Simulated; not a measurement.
# The I–V curve of a NbC/WS2/TaN junction, part 5 of 6

What current flows through NbC/WS2/TaN, and is the curve linear and symmetric? The lower electrode is NbC rock salt(111), the upper one TaN rock salt(111); the barrier is WS2 2H layers (two layers in the relaxed core). In the first transport cell, after relaxation, the nearest pair of electrode and barrier is C–S at 3.21 Å, at a slant, too long for a bond, at the lower face and Ta–S at 2.47 Å, along the normal, at the upper one. A gap without bonds adds to the barrier. All share a net of side 3.182 Å, which strains the lower electrode by +0.0 %, the upper one by +1.8 % and the barrier by +0.4 %, against typed lattice constants near PBE's. The first steps treat the bulk electrodes alone.

PBE+D3(BJ) DFT, plane waves, PAW files (the session's first sound run).

So far. Step 4 (Relaxing the interfaces): The largest force component on a free atom ends at 0.012 eV/Å. At one or more of this run's solves the program warned of density in the dipole ramp over its bound, where dipole, forces and levels can be off. Step 5 (Current under bias): All 5 points reached self-consistency. On every other mesh point the currents change by up to 34 %. The leads' potential repeats within 33 meV.

## Step 6: T(E) of the junction

This step: PBE DFT, plane waves, PAW files; ballistic transmission by layer matching between semi-infinite leads.

System of this step: NbC/WS2/TaN. The cell holds 36 atoms: 8 C, 7 Nb, 4 S, 2 W, 8 Ta and 7 N. Cell: a = 3.182 Å, b = 3.182 Å, c = 62.967 Å, α = 90.0°, β = 90.0°, γ = 120.0°. Regions: left electrode, 15 atoms (8 C and 7 Nb); barrier, 6 atoms (4 S and 2 W); right electrode, 15 atoms (8 Ta and 7 N). Vacuum lies along c.

The relaxed core is set between ideal electrode layers (this cell holds 6 atomic planes between the electrodes; where that differs from the relaxed slab, whole periods were copied in or cut out without a new relaxation), which the solver continues as semi-infinite leads. A wide energy window on a coarse mesh (12×12) shows where the Fermi level lies against the barrier's bands; the projected density of states shows how far the metals' states reach in.

Contents of input.yaml:

```yaml
crystal:
  lattice:
    - [3.182, 0.0, 0.0]
    - [-1.591, 2.7556928348, 0.0]
    - [0.0, 0.0, 62.9669509842]
  atoms:
    - { symbol: C, position: [0.66666667, 0.33333333, 0.1111694292] }
    - { symbol: Nb, position: [0.0, 0.0, 0.1314036173] }
    - { symbol: C, position: [0.33333333, 0.66666667, 0.1516378053] }
    - { symbol: Nb, position: [0.66666667, 0.33333333, 0.1718719934] }
    - { symbol: C, position: [0.0, 0.0, 0.1921061814] }
    - { symbol: Nb, position: [0.33333333, 0.66666667, 0.2123403695] }
    - { symbol: C, position: [0.66666667, 0.33333333, 0.2325745576] }
    - { symbol: Nb, position: [0.0, 0.0, 0.2528087456] }
    - { symbol: C, position: [0.33333333, 0.66666667, 0.2730429337] }
    - { symbol: Nb, position: [0.66666667, 0.33333333, 0.2932771217] }
    - { symbol: C, position: [0.0, 0.0, 0.3135113098] }
    - { symbol: Nb, position: [0.33333333, 0.66666667, 0.3337454979] }
    - { symbol: C, position: [0.66666667, 0.33333333, 0.3539796859] }
    - { symbol: Nb, position: [0.0, 0.0, 0.374213874] }
    - { symbol: C, position: [0.33333333, 0.66666667, 0.3895182339] }
    - { symbol: S, position: [0.66666667, 0.33333333, 0.4313909942] }
    - { symbol: W, position: [0.33333333, 0.66666667, 0.4562840141] }
    - { symbol: S, position: [0.66666667, 0.33333333, 0.4810669585] }
    - { symbol: S, position: [0.33333333, 0.66666667, 0.5267015584] }
    - { symbol: W, position: [0.66666667, 0.33333333, 0.5514633647] }
    - { symbol: S, position: [0.33333333, 0.66666667, 0.5767774496] }
    - { symbol: Ta, position: [0.33333333, 0.66666667, 0.6160424392] }
    - { symbol: "N", position: [0.66666667, 0.33333333, 0.6359191579] }
    - { symbol: Ta, position: [0.0, 0.0, 0.655373882] }
    - { symbol: "N", position: [0.33333333, 0.66666667, 0.674828606] }
    - { symbol: Ta, position: [0.66666667, 0.33333333, 0.6942833301] }
    - { symbol: "N", position: [0.0, 0.0, 0.7137380542] }
    - { symbol: Ta, position: [0.33333333, 0.66666667, 0.7331927782] }
    - { symbol: "N", position: [0.66666667, 0.33333333, 0.7526475023] }
    - { symbol: Ta, position: [0.0, 0.0, 0.7721022264] }
    - { symbol: "N", position: [0.33333333, 0.66666667, 0.7915569504] }
    - { symbol: Ta, position: [0.66666667, 0.33333333, 0.8110116745] }
    - { symbol: "N", position: [0.0, 0.0, 0.8304663986] }
    - { symbol: Ta, position: [0.33333333, 0.66666667, 0.8499211227] }
    - { symbol: "N", position: [0.66666667, 0.33333333, 0.8693758467] }
    - { symbol: Ta, position: [0.0, 0.0, 0.8888305708] }
kpoints:
  mp_grid: { grid: [12, 12, 1] }
scf:
  occupations: { method: fermi_dirac, width: 0.1 }
  max_iter: 150
hamiltonian:
  xc: pbe
output:
  transmission:
    kmesh: [12, 12]
    e_range: [-2.5, 2.5]
    de: 0.1
    leads: [[6, 8], [28, 30]]
  dos: { projected: true, e_range: [-6, 5], de: 0.05 }
  write_potential: true
  write_density: true
  volumetric_format: npy
```

Run with:

```console
> dft run input.yaml --threads 4 --pin off --max-ram 16384MiB --backend cpu --events-out ev --progress --plain --runs-dir out
```

Numbers of over 12 decimals in the logs are rounded to 6 here.

The log of the run:

```text
[...]
Crystal: 36 atoms, lattice volume = 552.133 Å³
Basis set: ecut = 420 eV, 10867 PW (Γ)
Bands: 193, of which v1, the nominal top of the filled ones, is band 157 counted from 1 (156 counted from 0)
Symmetry: 6 space group operations
[...]
k-points: 19 of 144 (time reversal used)
[...]
SCF iter   1: F=—  HF=-140414.037363 eV  |F-HF|=—  |Δ(HF+E_count)|=         —  Δρ=1.50e-2  dr2=1.24e2  ethr=1.77e-3  ⟨swp⟩=7.7  Hψ=17415  notcnv=0
[...]
SCF iter  15: F=-140413.224191 eV  HF=-140413.224191 eV  |F-HF|=1.70e-8  |Δ(HF+E_count)|=   1.70e-8  Δρ=7.62e-7  dr2=2.00e-8  ethr=3.18e-11  ⟨swp⟩=10.5  Hψ=12500  notcnv=0
SCF 1 converged in 15 iterations: F = -140413.224191 eV  dr2 = 2.00e-8
[...]
transmission: 132 of 1292 steps passed
transmission: 260 of 1292 steps passed
[...]
transmission: 1292 of 1292 steps passed
[...]
SCF converged after 15 iterations
Free energy (F): -140413.224191 eV
[...]
Internal energy: -140412.762363 eV  (E = F + TS)
E sigma→0 (E₀):  -140412.993277 eV
Entropy (-TS):   -0.461828 eV (-12.829 meV/atom)
Fermi energy:    12.960014 eV
[...]
--- Band table (eV; the first three rows and the last of 19) ---
  k-point 0: bands = [... 153 lower, 12.3253, 12.3253, 12.4438, 12.4607, 12.4607, 12.4810, 12.4810, 12.8821, ... 32 higher]
  k-point 1: bands = [... 153 lower, 12.0062, 12.1947, 12.2569, 12.3511, 12.4840, 12.6256, 12.7233, 12.7861, ... 32 higher]
  k-point 2: bands = [... 153 lower, 12.2129, 12.3609, 12.4315, 12.4542, 12.5319, 12.5355, 12.7316, 12.9455, ... 32 higher]
  k-point 18: bands = [... 153 lower, 12.5995, 12.7410, 12.8626, 13.1369, 13.2472, 13.5188, 13.6047, 13.7497, ... 32 higher]
--- Transmission ---
  basis      : 85 plane waves across, 68 finite elements along
  points     : 19, standing for a mesh of 12 x 12
  energies   : 51 from -2.500000 to 2.500000 eV about the Fermi level, 0.100000 eV apart; the leads are filled to 0.000000 eV, and channels, transmission and decay are at 0.000000 eV
  crystal 0  : C1Nb1, at the sites [6, 8], period 2.5482 Å, over 17.84 Å; its Hamiltonian steps by up to 10.8 meV
    offset         : up to 0.0000 Å between an atom of the period and one for which it stands
    channels       : 1.375000e0 a spin
    conductance    : none, the energies end too early or step too widely for 300 K: set another output.transmission.e_range or a lower de, or, where they end at an eighth of basis.ecutwfc, a higher one
    slowest decay  : 0.3067 /Å at (0.3333, 0.3333)
  crystal 1  : Ta1N1, at the sites [28, 30], period 2.4500 Å, over 17.15 Å; its Hamiltonian steps by up to 41.3 meV: too much for a lead, lay more layers or, if its atoms are ordered, name the step of that order
[...]
channels       : 1.916667e0 a spin
[...]
junction   : crystal 0 to crystal 1, 16.03 to 46.07 Å
    transmission   : 5.176243e-4 a spin
[...]
```

Elapsed: 4.1 min, on 4 threads of Arm Neoverse V1, shared host; peak memory 3.8 GiB.

Numbers from this step:

```yaml
free_energy: -140413.2242 eV
fermi_energy: 12.96 eV
level_to_which_the_leads_are_filled: 0 eV from the Fermi level
transmission_at_the_fermi_level_a_spin_zone_mean: 5.18e-4
channels_of_the_lower_lead: 1.375
channels_of_the_upper_lead: 1.917
potential_step_in_the_lower_lead: 10.8 meV
potential_step_in_the_upper_lead: 41.3 meV
```

One spin. The transmission, zone mean by energy, zero at the Fermi level:

```tsv
energy (eV)	transmission, zone mean
-2.50	0.0276
-2.40	0.00807
-2.20	0.0154
-2.10	0.00156
-2.00	9.7e-4
-1.80	0.0142
-1.70	0.00530
-1.60	0.0277
-1.40	0.0550
-1.30	0.0306
-1.10	0.0255
-1.00	0.0310
-0.90	0.00628
-0.70	0.00181
-0.60	0.00180
-0.50	0.00262
-0.30	0.00126
-0.20	8.4e-4
-0.10	0.00377
0.00	5.2e-4
0.10	6.2e-4
0.20	6.9e-4
0.30	7.8e-4
0.50	0.00109
0.60	0.00135
0.70	0.00168
0.90	0.00319
1.00	0.00371
1.10	0.00423
1.30	0.00790
1.40	0.0173
1.60	0.0169
1.70	0.0188
1.80	0.0355
2.00	0.0712
2.10	0.105
2.20	0.133
2.40	0.104
2.50	0.182
```

One spin. Open channels, zone mean against energy, zero at the Fermi level:

```tsv
energy (eV)	lower lead	upper lead
-2.50	0.75	0.938
-2.30	0.625	1.03
-2.00	0.375	1.24
-1.80	0.375	1.33
-1.50	0.5	1.38
-1.30	0.632	1.46
-1.10	0.771	1.46
-0.80	0.965	1.75
-0.60	1.09	1.79
-0.40	1.01	1.83
-0.10	1.21	1.75
0.00	1.38	1.92
0.10	1.42	1.92
0.40	1.35	1.81
0.60	1.51	2.10
0.80	1.76	2.51
1.10	1.76	2.47
1.30	1.81	3.01
1.50	1.64	3.22
1.80	2.18	3.48
2.00	2.43	3.60
2.30	2.02	3.69
2.50	1.94	3.31
```

Transmission over k1 and k2. At 0.0000 eV from the Fermi level; zeros and values more than six decades under the largest are shown at that floor.

log10 of the mean of each cell; the least values stand at a floor. Values, 12 rows by 12 columns:
```
-5.3 -6.8 -4.3 -3.1 -3.1 -4.3 -6.8 -5.3 -3.9 -3.3 -3.3 -3.9
-4.0 -4.3 -4.4 -2.8 -3.1 -2.8 -4.4 -4.3 -4.0 -3.3 -8.5 -3.3
-3.5 -3.1 -2.8 -3.4 -5.6 -5.6 -3.4 -2.8 -3.1 -3.5 -3.3 -3.3
-4.0 -3.1 -3.1 -5.6 -3.2 -3.9 -3.2 -5.6 -3.1 -3.1 -4.0 -3.9
-5.3 -4.3 -2.8 -5.6 -3.9 -2.5 -2.5 -3.9 -5.6 -2.8 -4.3 -5.3
-7.0 -6.8 -4.4 -3.4 -3.2 -2.5 -2.7 -2.5 -3.2 -3.4 -4.4 -6.8
-5.3 -5.3 -4.3 -2.8 -5.6 -3.9 -2.5 -2.5 -3.9 -5.6 -2.8 -4.3
-4.0 -3.9 -4.0 -3.1 -3.1 -5.6 -3.2 -3.9 -3.2 -5.6 -3.1 -3.1
-3.5 -3.3 -3.3 -3.5 -3.1 -2.8 -3.4 -5.6 -5.6 -3.4 -2.8 -3.1
-4.0 -3.3 -8.5 -3.3 -4.0 -4.3 -4.4 -2.8 -3.1 -2.8 -4.4 -4.3
-5.3 -3.9 -3.3 -3.3 -3.9 -5.3 -6.8 -4.3 -3.1 -3.1 -4.3 -6.8
-7.0 -5.3 -4.0 -3.5 -4.0 -5.3 -7.0 -5.3 -4.0 -3.5 -4.0 -5.3
```
Columns: k1 (b1) from -0.5 to 0.417; rows upwards: k2 (b2) from -0.5 to 0.417.

Open channels of the lower lead over k1 and k2. At 0.0000 eV from the Fermi level.

Ten even steps from '_' (0.00) to '@' (3.00):
```
------****--------------
------**--**--------__--
******--------******----
--**----******----**----
----**--**@@@@**--**----
--------**@@@@@@**------
------**--**@@@@**--**--
------**----******----**
**----******--------****
----__--------**--**----
----------------****----
------**----------**----
```
Columns: k1 (b1) from -0.5 to 0.417; rows upwards: k2 (b2) from -0.5 to 0.417.

Open channels of the upper lead over k1 and k2. At 0.0000 eV from the Fermi level.

Ten even steps from '0' (1.00) to '9' (3.00):
```
005005000550
055555550595
505999950555
005999995000
055999999550
005999999950
005599999955
000059999950
555505999950
059505555555
005500050050
000500000500
```
Columns: k1 (b1) from -0.5 to 0.417; rows upwards: k2 (b2) from -0.5 to 0.417.

Projected DOS an atom over height of the atomic layer and energy from the Fermi level. Layers: C Nb C Nb C Nb C Nb C Nb C Nb C Nb C S W S S W S Ta N Ta N Ta N Ta N Ta N Ta N Ta N Ta; projections on atoms miss part of the total, and the computed bands can run out at the top of the range; a column is the mean of 3 neighbouring layers, the last of those left over.

Ten even steps from '_' (0.01 states/eV) to '@' (1.98 states/eV), each cell a mean:
```
::==--==....++++::==::++
..--::--..__====--++::++
..--..--..__--==::==::==
..--::::..__----..--..--
..::......__..--..--..--
--::......____::..::..::
--......--____........--
::......++::__--..::..--
--..__..--==__--..::..--
::..__....::__::__..__::
..________--::........::
..__..__..==--..__..__..
::........==....__..__..
::......::--..__________
..........--==__________
==--::--++====__________
==**++**++--==__________
--@@@@@@------__________
::++++==::++==__________
..::::::..--==..::..::..
..::::::..::....::..::..
__::::::__--::----::----
```
Columns: height of the atomic layer (Å) from 8.27 to 54.7 (not evenly spaced); rows upwards: energy from the Fermi level (eV) from -6 to 2.

At the Fermi level the transmission is 5.2e-4, as a zone mean for one spin on this coarse mesh. At the Fermi level the layers of this cell's barrier hold from 0.033 to 0.20 states an eV and atom. In the worse lead the potential repeats within 41 meV, which the program flags as too much for a lead, so G carries that doubt.

(Continued in part 6 of 6.)

[Logs are printed without paths, hosts, clocks, repeated set-up lines and the standing remarks that a program may print on its own settings, such as how far it seeks lower states.]

[Hosts, paths, dates, database ids (printed as entryN), source tags and the programs' standing remarks are cut or masked in the printed files.]
